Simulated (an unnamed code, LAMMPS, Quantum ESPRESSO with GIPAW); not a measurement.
# Melt-quench, DFT and GIPAW on a model silicate glass

Which local units give which NMR lines? A small periodic model is made and every site computed. The system is a silicate glass of 31 atoms, Si9Ca2O20. Measured values for like units in real glasses exist for 29Si in Q3 and 29Si in Q4; they stand at the end.

**1. Melt and quench**

A glass has no crystal structure to start from, so one is made by melting and cooling.

9 SiO2 and 2 CaO are placed at random in a cube, melted at 4000 K and cooled at 20 K/ps under a pair potential with partial charges, then annealed from 600 K and put through a short minimisation. The parameters are a working set for making starting structures, not a validated force field for this composition.

File glass.data:

```
glass

31 atoms
3 atom types

0 7.7026 xlo xhi
0 7.7026 ylo yhi
0 7.7026 zlo zhi

Masses

1 28.085 # Si
2 40.078 # Ca
3 15.999 # O

Atoms # charge

1 1 2.4000 1.0495 7.2365 5.1880
2 1 2.4000 5.4725 0.7265 1.9242
3 1 2.4000 5.6930 3.3031 1.2889
4 1 2.4000 4.2532 1.5166 6.4712
5 1 2.4000 6.6562 7.6620 0.6862
6 1 2.4000 5.0939 4.5058 7.2561
7 1 2.4000 2.3696 3.1074 3.5702
8 1 2.4000 6.2881 1.6138 3.8509
9 1 2.4000 6.2916 1.5907 7.6975
10 2 1.2000 2.5869 4.5691 6.1210
11 2 1.2000 4.5544 3.0019 4.7485
12 3 -1.2000 6.7909 2.3414 2.2857
13 3 -1.2000 1.2468 3.6152 2.0699
14 3 -1.2000 1.0871 1.9738 7.3818
15 3 -1.2000 5.2875 6.7561 2.4403
16 3 -1.2000 7.1801 3.2987 7.3183
17 3 -1.2000 0.7174 7.2387 2.7537
18 3 -1.2000 2.8530 2.5846 1.7361
19 3 -1.2000 5.0792 5.1553 4.5487
20 3 -1.2000 0.7499 3.2204 4.7081
21 3 -1.2000 2.5825 6.6947 7.0511
22 3 -1.2000 6.1449 6.1541 7.3023
23 3 -1.2000 5.0884 7.3230 5.1081
24 3 -1.2000 7.4514 5.4987 1.8263
[... 4 lines left out ...]
29 3 -1.2000 2.4220 5.2573 1.3047
30 3 -1.2000 0.5666 4.2437 6.1750
31 3 -1.2000 2.5030 0.0886 4.0832
```

File in.glass:

```
units metal
atom_style charge
boundary p p p
read_data glass.data
pair_style hybrid/overlay coul/dsf 0.25 8.0 pedone 5.5
pair_coeff * * coul/dsf
pair_coeff 1 1 pedone 0 1 1 20 # Si-Si
pair_coeff 1 2 pedone 0 1 1 20 # Si-Ca
pair_coeff 1 3 pedone 0.340554 2.0067 2.1 1 # Si-O
pair_coeff 2 2 pedone 0 1 1 20 # Ca-Ca
pair_coeff 2 3 pedone 0.030211 2.241334 2.923245 5 # Ca-O
pair_coeff 3 3 pedone 0.042395 1.379316 3.618701 22 # O-O
neigh_modify every 1 delay 0 check yes one 4000
minimize 1e-6 1e-6 300 3000
reset_timestep 0
timestep 0.001
velocity all create 4000 6313 mom yes rot yes
thermo_style custom step temp pe press vol density
thermo 5000
fix 1 all nvt temp 4000 4000 0.1
run 20000
unfix 1
timestep 0.002
thermo 7708
dump 1 all custom 18500 quench.dump id type xs ys zs
dump_modify 1 sort id
fix 2 all nvt temp 4000 300 0.1
run 92500
unfix 2
undump 1
thermo 2500
fix 3 all npt temp 600 300 0.1 iso 1.0 1.0 1.0
run 15000
unfix 3
fix 4 all box/relax iso 0.0
minimize 1e-10 1e-8 2000 20000
write_dump all custom final.dump id type xs ys zs modify sort id
```

On the command line:

```
lmp -in in.glass -log none -nocite
```

Numbers of over 12 decimals in the logs are rounded to 6 here.

Output:

```text
LAMMPS
  orthogonal box = (0 0 0) to (7.7026 7.7026 7.7026)
  31 atoms
   Step          Temp          E_pair         E_mol          TotEng         Press
         0   0             -165.40331      0             -165.40331      250362.46
       134   0             -506.12978      0             -506.12978     -11695.979
134 steps with 31 atoms
Minimization stats:
  Stopping criterion = linesearch alpha is zero
  Energy initial, next-to-last, final =
     -165.403307423341  -506.129778497936  -506.129778497936
   Step          Temp          PotEng         Press          Volume        Density
         0   4000          -506.12978      24557.772      456.99562      2.3723806
      5000   5167.9674     -485.11277      43295.884      456.99562      2.3723806
     10000   3359.838      -487.9979      -19081.811      456.99562      2.3723806
     15000   3352.1039     -484.47629     -16443.569      456.99562      2.3723806
     20000   3506.4807     -488.31649     -18170.637      456.99562      2.3723806
20000 steps with 31 atoms
   Step          Temp          PotEng         Press          Volume        Density
     20000   3506.4807     -488.31649     -18170.637      456.99562      2.3723806
     23124   4085.8091     -493.18105     -32761.79       456.99562      2.3723806
     30832   4247.527      -491.1556      -7899.7915      456.99562      2.3723806
     38540   2919.5977     -489.28451      4939.6645      456.99562      2.3723806
     46248   2953.0768     -495.24596     -49095.086      456.99562      2.3723806
     53956   2737.1608     -498.33308     -8760.9431      456.99562      2.3723806
     61664   2292.374      -497.24908     -35501.06       456.99562      2.3723806
     69372   1976.6024     -499.65169     -31814.804      456.99562      2.3723806
     77080   1876.0296     -500.86914     -21812.933      456.99562      2.3723806
     84788   1594.5301     -500.81181     -9100.7077      456.99562      2.3723806
     92496   1059.5406     -502.79483     -28398.779      456.99562      2.3723806
    100204   824.12225     -505.30869     -11823.637      456.99562      2.3723806
    107912   415.43589     -506.79404     -13835.163      456.99562      2.3723806
    112500   331.8809      -507.29201     -26146.402      456.99562      2.3723806
92500 steps with 31 atoms
   Step          Temp          PotEng         Press          Volume        Density
    112500   331.8809      -507.29201     -26146.402      456.99562      2.3723806
    115000   450.11787     -506.41553     -35952.984      456.80113      2.3733906
    117500   589.45745     -506.88525     -9021.4208      433.57244      2.5005453
    120000   408.25034     -506.93103      18087.061      437.08308      2.480461
    122500   433.33805     -507.36301     -670.39008      426.44272      2.5423521
    125000   341.51315     -506.79407      439.37338      447.10217      2.4248764
    127500   288.33805     -507.34415      9442.276       441.49213      2.4556894
15000 steps with 31 atoms
WARNING: Energy due to 1 extra global DOFs will be included in minimizer energies
   Step          Temp          PotEng         Press          Volume        Density
    127500   288.33805     -507.34415      9442.276       441.49213      2.4556894
    127618   288.33805     -508.45153      2898.6008      441.13727      2.4576647
118 steps with 31 atoms
Minimization stats:
  Stopping criterion = linesearch alpha is zero
  Energy initial, next-to-last, final =
     -507.344146807684  -508.451528108059  -508.451528108059
```

**2. DFT relaxation**

NMR parameters follow bond lengths and angles closely, so the start is relaxed by DFT first. Cell and atoms are free.

This step: DFT, PBE, plane waves, PAW, scalar-relativistic, relaxation; PAW set soft_1 (unnamed code).

File input.yaml:

```yaml
crystal:
  lattice:
    - [7.612452314, 0.0, 0.0]
    - [0.0, 7.612452314, 0.0]
    - [0.0, 0.0, 7.612452314]
  atoms:
    - { symbol: Si, position: [0.418869, 0.027793, 0.04966] }
    - { symbol: Si, position: [0.663329, 0.183363, 0.553749] }
    - { symbol: Si, position: [0.404177, 0.442249, 0.032354] }
    - { symbol: Si, position: [0.184845, 0.696882, 0.540638] }
    - { symbol: Si, position: [0.947731, 0.247608, 0.839813] }
    - { symbol: Si, position: [0.896427, 0.671772, 0.834145] }
    - { symbol: Si, position: [0.548952, 0.846561, 0.688375] }
    - { symbol: Si, position: [0.144146, 0.748864, 0.13993] }
    - { symbol: Si, position: [0.290659, 0.336774, 0.652184] }
    - { symbol: Ca, position: [0.842641, 0.98689, 0.252041] }
    - { symbol: Ca, position: [0.861807, 0.436537, 0.184582] }
    - { symbol: O, position: [0.706894, 0.722427, 0.763158] }
    - { symbol: O, position: [0.129984, 0.214136, 0.727286] }
    - { symbol: O, position: [0.463725, 0.25635, 0.564541] }
    - { symbol: O, position: [0.043585, 0.739829, 0.693586] }
    - { symbol: O, position: [0.200883, 0.484528, 0.529384] }
    - { symbol: O, position: [0.243538, 0.91366, 0.079109] }
    - { symbol: O, position: [0.935357, 0.46485, 0.853936] }
    - { symbol: O, position: [0.647804, 0.970752, 0.547968] }
    - { symbol: O, position: [0.771519, 0.204298, 0.736611] }
    - { symbol: O, position: [0.247676, 0.570252, 0.108628] }
    - { symbol: O, position: [0.587662, 0.506243, 0.087518] }
    - { symbol: O, position: [0.378663, 0.234905, 0.073407] }
    - { symbol: O, position: [0.376564, 0.766704, 0.592676] }
    - { symbol: O, position: [0.560305, 0.968471, 0.17975] }
    - { symbol: O, position: [0.787035, 0.256674, 0.409199] }
    - { symbol: O, position: [0.479946, 0.966968, 0.850046] }
    - { symbol: O, position: [0.363494, 0.443438, 0.821683] }
    - { symbol: O, position: [0.942243, 0.176767, 0.030552] }
    - { symbol: O, position: [0.106622, 0.762179, 0.350714] }
    - { symbol: O, position: [0.955244, 0.737995, 0.035146] }
  symmetry: { detect: false }
kpoints:
  mp_grid: { grid: [2, 2, 2] }
scf:
  occupations: { method: fermi_dirac, width: 0.05 }
hamiltonian:
  xc: pbe
  pseudopotentials: { kind: paw, paw: { folder: soft_1 } }
output:
  forces: true
  stress: true
relax:
  f_tol: 0.04
  max_steps: 100
  escape_saddle: false
  cell: { stress_tol: 0.4, fix: [] }
```

On the command line:

```
dft run input.yaml --threads 8 --pin off --max-ram 14336MiB --backend cpu --events-out ev --progress --plain --runs-dir out
```

Output:

```text
Engine: dft, aarch64-unknown-linux-gnu
Pseudopotentials: kind: paw
Pseudopotential: Si, paw, valence charge 4, recommended cutoff 420 eV (normal), soft_1/Si.paw
Pseudopotential: Ca, paw, valence charge 10, recommended cutoff 420 eV (normal), soft_1/Ca.paw
Pseudopotential: O, paw, valence charge 6, recommended cutoff 420 eV (normal), soft_1/O.paw
Functional definition: PBE
  parameter kappa = 0.804
  parameter beta = 0.066725
  exchange = pbe_x(kappa = kappa, mu = beta*pi^2/3)
  correlation = pbe_c(beta = beta)
Crystal: 31 atoms, lattice volume = 441.137 Å³
Basis set: ecut = 420 eV, 8601 PW (Γ), exchange–correlation on 108×108×108 points (8 copies of the dense FFT grid, shifted against one another)
Bands: 119, of which v1, the nominal top of the filled ones, is band 88 counted from 1 (87 counted from 0)
Symmetry: 1 space group operations
k-points: 8
Non-local potential: Si, projectors of the file, l = 0: 2, l = 1: 2, l = 2: 1
Non-local potential: Ca, projectors of the file, l = 0: 3, l = 1: 2, l = 2: 2
Non-local potential: O, projectors of the file, l = 0: 2, l = 1: 2, l = 2: 1
PAW form: soft (Blöchl's): semilocal exchange-correlation on the pseudo side does not see the compensation charge
PAW one-centre angular grid: Si, 110 points (default); XC on 64 Gauss nodes
PAW one-centre angular grid: Ca, 110 points (default); XC on 64 Gauss nodes
PAW one-centre angular grid: O, 110 points (default); XC on 64 Gauss nodes
Initial density: superposition of atomic densities (chi_scale 0.1, normalization cell, long waves kept (reshape's long-wave potential 0.61 eV rms))
Initial wavefunctions: pseudopotential atomic-orbital guess
Functional: x = pbe(κ = 0.804, μ = 0.219515), c = pbe(β = 0.066725)
SCF iter   1: F=—  HF=-20759.404070 eV  |F-HF|=—  |Δ(HF+E_count)|=         —  Δρ=1.10e-1  dr2=6.24e1  ethr=3.10e-3  ⟨swp⟩=9.4  Hψ=5320  notcnv=0  defer=108
preconditioner: auto → Resta (q_TF=auto, 2.341 Å⁻¹)  ε∞=3.5  [insulator: Δε(μ)=1.843 eV  Ē_g=14.284 eV  σ=0.050 eV  W_gap=1.00  n_scr=92 (ndim 8)  ℏωp=22.4 eV  f_vac=0.066  D(μ)=0.00/eV (n_scr^D=0)  ε∞_Penn≈3.5]
SCF iter   2: F=—  HF=-20741.722130 eV  |F-HF|=—  |Δ(HF+E_count)|=    1.77e1  Δρ=4.14e-2  dr2=9.97e0  ethr=3.10e-3  ⟨swp⟩=4.0  Hψ=2518  notcnv=0  defer=155
SCF iter   3: F=—  HF=-20739.263332 eV  |F-HF|=—  |Δ(HF+E_count)|=    2.46e0  Δρ=1.77e-2  dr2=2.34e0  ethr=3.10e-3  ⟨swp⟩=3.5  Hψ=2317  notcnv=0  defer=186
SCF iter   4: F=—  HF=-20738.725574 eV  |F-HF|=—  |Δ(HF+E_count)|=   5.38e-1  Δρ=7.87e-3  dr2=2.59e-1  ethr=1.33e-3  ⟨swp⟩=3.9  Hψ=2016  notcnv=0  defer=189
SCF iter   5: F=—  HF=-20738.716899 eV  |F-HF|=—  |Δ(HF+E_count)|=   8.68e-3  Δρ=3.91e-3  dr2=6.93e-2  ethr=1.47e-4  ⟨swp⟩=2.6  Hψ=1656  notcnv=0  defer=194
SCF iter   6: F=—  HF=-20738.716572 eV  |F-HF|=—  |Δ(HF+E_count)|=   3.27e-4  Δρ=1.08e-3  dr2=6.73e-3  ethr=3.94e-5  ⟨swp⟩=2.5  Hψ=1313  notcnv=0  defer=194
SCF iter   7: F=—  HF=-20738.722787 eV  |F-HF|=—  |Δ(HF+E_count)|=   6.21e-3  Δρ=4.01e-4  dr2=6.34e-4  ethr=3.82e-6  ⟨swp⟩=2.4  Hψ=1546  notcnv=0  defer=192
SCF iter   8: F=—  HF=-20738.723061 eV  |F-HF|=—  |Δ(HF+E_count)|=   2.74e-4  Δρ=2.26e-4  dr2=1.86e-4  ethr=3.60e-7  ⟨swp⟩=2.0  Hψ=1306  notcnv=0  defer=192
SCF iter   9: F=—  HF=-20738.723127 eV  |F-HF|=—  |Δ(HF+E_count)|=   6.58e-5  Δρ=6.68e-5  dr2=2.04e-5  ethr=1.06e-7  ⟨swp⟩=2.0  Hψ=1272  notcnv=0  defer=192
SCF iter  10: F=—  HF=-20738.723370 eV  |F-HF|=—  |Δ(HF+E_count)|=   2.43e-4  Δρ=4.99e-5  dr2=8.35e-6  ethr=1.16e-8  ⟨swp⟩=2.0  Hψ=1472  notcnv=0  defer=192
SCF iter  11: F=—  HF=-20738.723369 eV  |F-HF|=—  |Δ(HF+E_count)|=   3.60e-7  Δρ=6.00e-6  dr2=2.05e-7  ethr=4.75e-9  ⟨swp⟩=2.0  Hψ=1272  notcnv=0  defer=192
SCF iter  12: F=-20738.723370 eV  HF=-20738.723370 eV  |F-HF|=1.63e-8  |Δ(HF+E_count)|=   2.38e-7  Δρ=2.41e-6  dr2=2.99e-8  ethr=5.68e-11  ⟨swp⟩=5.0  Hψ=3371  notcnv=0
[...]
SCF converged after 4 iterations
Free energy (F): -20741.098044 eV
Harris-Foulkes:  -20741.098044 eV  (|F-HF|=4.09e-9)
Internal energy: -20741.098044 eV  (E = F + TS)
E sigma→0 (E₀):  -20741.098044 eV
Fermi energy:    5.202229 eV
--- Per-component energies (eV) ---
  E_band       = -1021.332254
  E_kinetic    = 4337.006853
  E_local      = -12387.453998  (includes V_loc(G=0)·N_el)
  E_nonlocal   = 1421.440805
  E_hartree    = 4624.363668
  E_xc         = -2209.798636
  E_vxc        = -2593.196964  (∫ρ·V_xc dr)
  E_paw        = -9606.869299  (= ΣΔE_a)
  E_vpaw       = -1047.872817  (= ΣTr[D̂ρ^β])
  E_aug_tail   = 0.016373  (compensation charges beyond the density's cutoff)
  E_ewald      = -6919.803810
  E_smearing   = -0.000000  (= −TS)
  E_closure    = -0.000000  (closes the sum)
  Σ components = -20741.098044   (vs F -20741.098044, Δ=0.00e0)
--- Forces (eV/Å), atoms counted from 1 ---
  atom   1  Si     0.01208347     0.00210161    -0.03239987
  atom   2  Si     0.02090080     0.01371569    -0.00656432
  atom   3  Si    -0.00518785    -0.00644008    -0.03436517
  atom   4  Si    -0.01140501    -0.00137306    -0.00773354
  atom   5  Si    -0.02101677     0.00241301    -0.01140711
  atom   6  Si     0.00113967     0.02898368     0.00909992
  atom   7  Si    -0.00126491    -0.03520860    -0.00167109
  atom   8  Si    -0.00939107    -0.00398147     0.00194157
  atom   9  Si     0.00412716    -0.00283150     0.00203001
  atom  10  Ca     0.01179599    -0.02510436    -0.01116074
  atom  11  Ca     0.02288189     0.00969972    -0.00000188
  atom  12  O     -0.00775353    -0.00718150     0.00400293
  atom  13  O      0.00046010     0.00549212    -0.00213478
  atom  14  O      0.00601386     0.00339094    -0.00956728
[...]
atom  27  O     -0.01259557     0.00262007     0.02254828
  atom  28  O     -0.00195229     0.00430993     0.02358459
  atom  29  O     -0.00307531    -0.00404414     0.02021953
  atom  30  O      0.00186287     0.01561655    -0.00451698
  atom  31  O      0.00890220     0.00348029    -0.00107441
  max |Σ_I F_I| component: 2.22e-5 eV/Å
--- Stress (GPa, compression-positive) ---
        0.051779       0.006366       0.011211
        0.006367       0.054467      -0.012820
        0.011224      -0.012813      -0.003466
  P = ⅓ Tr σ = 0.0343 GPa (0.343 kbar)
--- Relaxed structure (13 steps of the walk, 12 accepted, 2 SCFs on fresh bases) ---
  F+E_penalty+E_count = -20741.09804372 eV   max|allowed force component| = 3.521e-2 eV/Å   (the final SCF, on the basis selected at the relaxed cell)
  cell:  # Å, volume = 445.0184 Å³
    - [7.229029, 0.159647, -0.030889]
    - [0.159647, 8.046491, -0.029635]
    - [-0.030889, -0.029635, 7.654120]
  atoms:
    - { symbol: Si, position: [0.428833, 0.018772, 0.040042] }
    - { symbol: Si, position: [0.663210, 0.177984, 0.553259] }
    - { symbol: Si, position: [0.410042, 0.410898, 0.038409] }
    - { symbol: Si, position: [0.182889, 0.691530, 0.544922] }
    - { symbol: Si, position: [0.939015, 0.276141, 0.839880] }
    - { symbol: Si, position: [0.898521, 0.680501, 0.838557] }
    - { symbol: Si, position: [0.540176, 0.864119, 0.685406] }
    - { symbol: Si, position: [0.160469, 0.728458, 0.148163] }
    - { symbol: Si, position: [0.286926, 0.346030, 0.659267] }
    - { symbol: Ca, position: [0.875974, 1.013009, 0.223998] }
    - { symbol: Ca, position: [0.869122, 0.430811, 0.213102] }
    - { symbol: O, position: [0.689553, 0.736336, 0.782606] }
    - { symbol: O, position: [0.120193, 0.226334, 0.716294] }
    - { symbol: O, position: [0.447564, 0.251716, 0.544382] }
    - { symbol: O, position: [0.043059, 0.757552, 0.699200] }
    - { symbol: O, position: [0.189477, 0.489533, 0.529725] }
    - { symbol: O, position: [0.256992, 0.899247, 0.105794] }
    - { symbol: O, position: [0.926715, 0.481986, 0.847758] }
    - { symbol: O, position: [0.652940, 0.972108, 0.543993] }
    - { symbol: O, position: [0.749407, 0.219014, 0.746022] }
    - { symbol: O, position: [0.238622, 0.538121, 0.126709] }
    - { symbol: O, position: [0.600050, 0.472591, 0.109396] }
    - { symbol: O, position: [0.361647, 0.215211, 0.074867] }
    - { symbol: O, position: [0.387990, 0.760535, 0.573063] }
    - { symbol: O, position: [0.612972, 0.959320, 0.133965] }
    - { symbol: O, position: [0.794667, 0.234289, 0.399250] }
    - { symbol: O, position: [0.432964, 0.983971, 0.825714] }
    - { symbol: O, position: [0.374832, 0.441313, 0.826529] }
    - { symbol: O, position: [0.951604, 0.213329, 0.037455] }
    - { symbol: O, position: [0.088278, 0.752802, 0.354712] }
    - { symbol: O, position: [0.957624, 0.743159, 0.039926] }
```

Elapsed: 46 s, on 8 threads of Arm Neoverse V2, shared host; peak memory 2 GiB.

Relaxation path:

| step | energy less that of the first step (eV) | largest force component (eV/Å) | pressure (GPa) | volume (Å³) |
| --- | --- | --- | --- | --- |
| 1 | 0.0000 | 2.8958 | 4.84 | 441.14 |
| 2 | -1.2830 | 1.5759 | 3.26 | 447.06 |
| 3 | -1.8183 | 1.0977 | -0.02 | 453.89 |
| 4 | -2.1445 | 0.7750 | 0.39 | 445.98 |
| 5 | -2.2360 | 0.4539 | 0.16 | 444.82 |
| 6 | -2.2001 | 0.6165 | 0.00 | 445.73 |
| 7 | -2.3045 | 0.0873 | -0.03 | 445.71 |
| 8 | -2.3141 | 0.0676 | -0.04 | 444.97 |
| 9 | -2.3189 | 0.0802 | -0.03 | 443.90 |
| 10 | -2.3202 | 0.0667 | -0.02 | 443.85 |
| 11 | -2.3212 | 0.0402 | -0.06 | 443.95 |
| 12 | -2.3224 | 0.0172 | 0.02 | 443.54 |
| 13* | -2.3707 | 0.0166 | 0.18 | 443.54 |
| 14 | -2.3719 | 0.0352 | 0.03 | 445.02 |
| 15* | -2.3747 | 0.0352 | 0.03 | 445.02 |

Relaxation steps marked * repeat the geometry before them on a plane-wave basis chosen anew for their cell, so energy and pressure can jump there. Relaxation step 6 was tried and not accepted.

```
     cell as run  before  after  change
           a (Å)   7.612  7.231  -5.0 %
           b (Å)   7.612  8.048  +5.7 %
           c (Å)   7.612  7.654  +0.5 %
           α (°)   90.00  90.44  +0.5 %
           β (°)   90.00  90.48  +0.5 %
           γ (°)   90.00  87.60  -2.7 %
volume (Å³/atom)   14.23  14.36  +0.9 %
```

The atoms that moved most (Å, as changes of fractional coordinates times the final cell):

| atom | dx | dy | dz | length |
| --- | --- | --- | --- | --- |
| O25 | 0.381 | -0.064 | -0.352 | 0.522 |
| O27 | -0.336 | 0.130 | -0.185 | 0.405 |
| Ca10 | 0.246 | 0.216 | -0.216 | 0.393 |
| O22 | 0.084 | -0.269 | 0.168 | 0.328 |
| O29 | 0.073 | 0.295 | 0.051 | 0.309 |
| O21 | -0.071 | -0.261 | 0.140 | 0.304 |
| Si3 | 0.037 | -0.252 | 0.047 | 0.259 |
| O17 | 0.094 | -0.115 | 0.204 | 0.252 |

Final coordinates:

```
Si Ca O
1.0
     7.22903    0.15965   -0.03089
     0.15965    8.04649   -0.02963
    -0.03089   -0.02963    7.65412
Si Ca O
9 2 20
Direct
  0.42883 0.01877 0.04004
  0.66321 0.17798 0.55326
  0.41004 0.41090 0.03841
  0.18289 0.69153 0.54492
  0.93902 0.27614 0.83988
  0.89852 0.68050 0.83856
  0.54018 0.86412 0.68541
  0.16047 0.72846 0.14816
  0.28693 0.34603 0.65927
  0.87597 0.01301 0.22400
  0.86912 0.43081 0.21310
  0.68955 0.73634 0.78261
  0.12019 0.22633 0.71629
  0.44756 0.25172 0.54438
  0.04306 0.75755 0.69920
  0.18948 0.48953 0.52973
  0.25699 0.89925 0.10579
  0.92672 0.48199 0.84776
  0.65294 0.97211 0.54399
  0.74941 0.21901 0.74602
  0.23862 0.53812 0.12671
  0.60005 0.47259 0.10940
  0.36165 0.21521 0.07487
  0.38799 0.76054 0.57306
  0.61297 0.95932 0.13397
  0.79467 0.23429 0.39925
  0.43296 0.98397 0.82571
  0.37483 0.44131 0.82653
  0.95160 0.21333 0.03745
  0.08828 0.75280 0.35471
  0.95762 0.74316 0.03993
```

[end of part 1 of 3]

[Banner, clock, file and message-heading lines were taken out of the pw.x and gipaw.x logs.]

[Logs are printed without paths, hosts, clocks, repeated set-up lines and the standing remarks that a program may print on its own settings, such as how far it seeks lower states.]

[Hosts, paths, dates, database ids (printed as entryN), source tags and the programs' standing remarks are cut or masked in the printed files.]

[Where a shifted k mesh is named, it is that of the shielding runs; field gradients and relaxations by the unnamed code can have run on the unshifted mesh.]

[This study's Quantum ESPRESSO runs used a patched development version (8.0dev).]
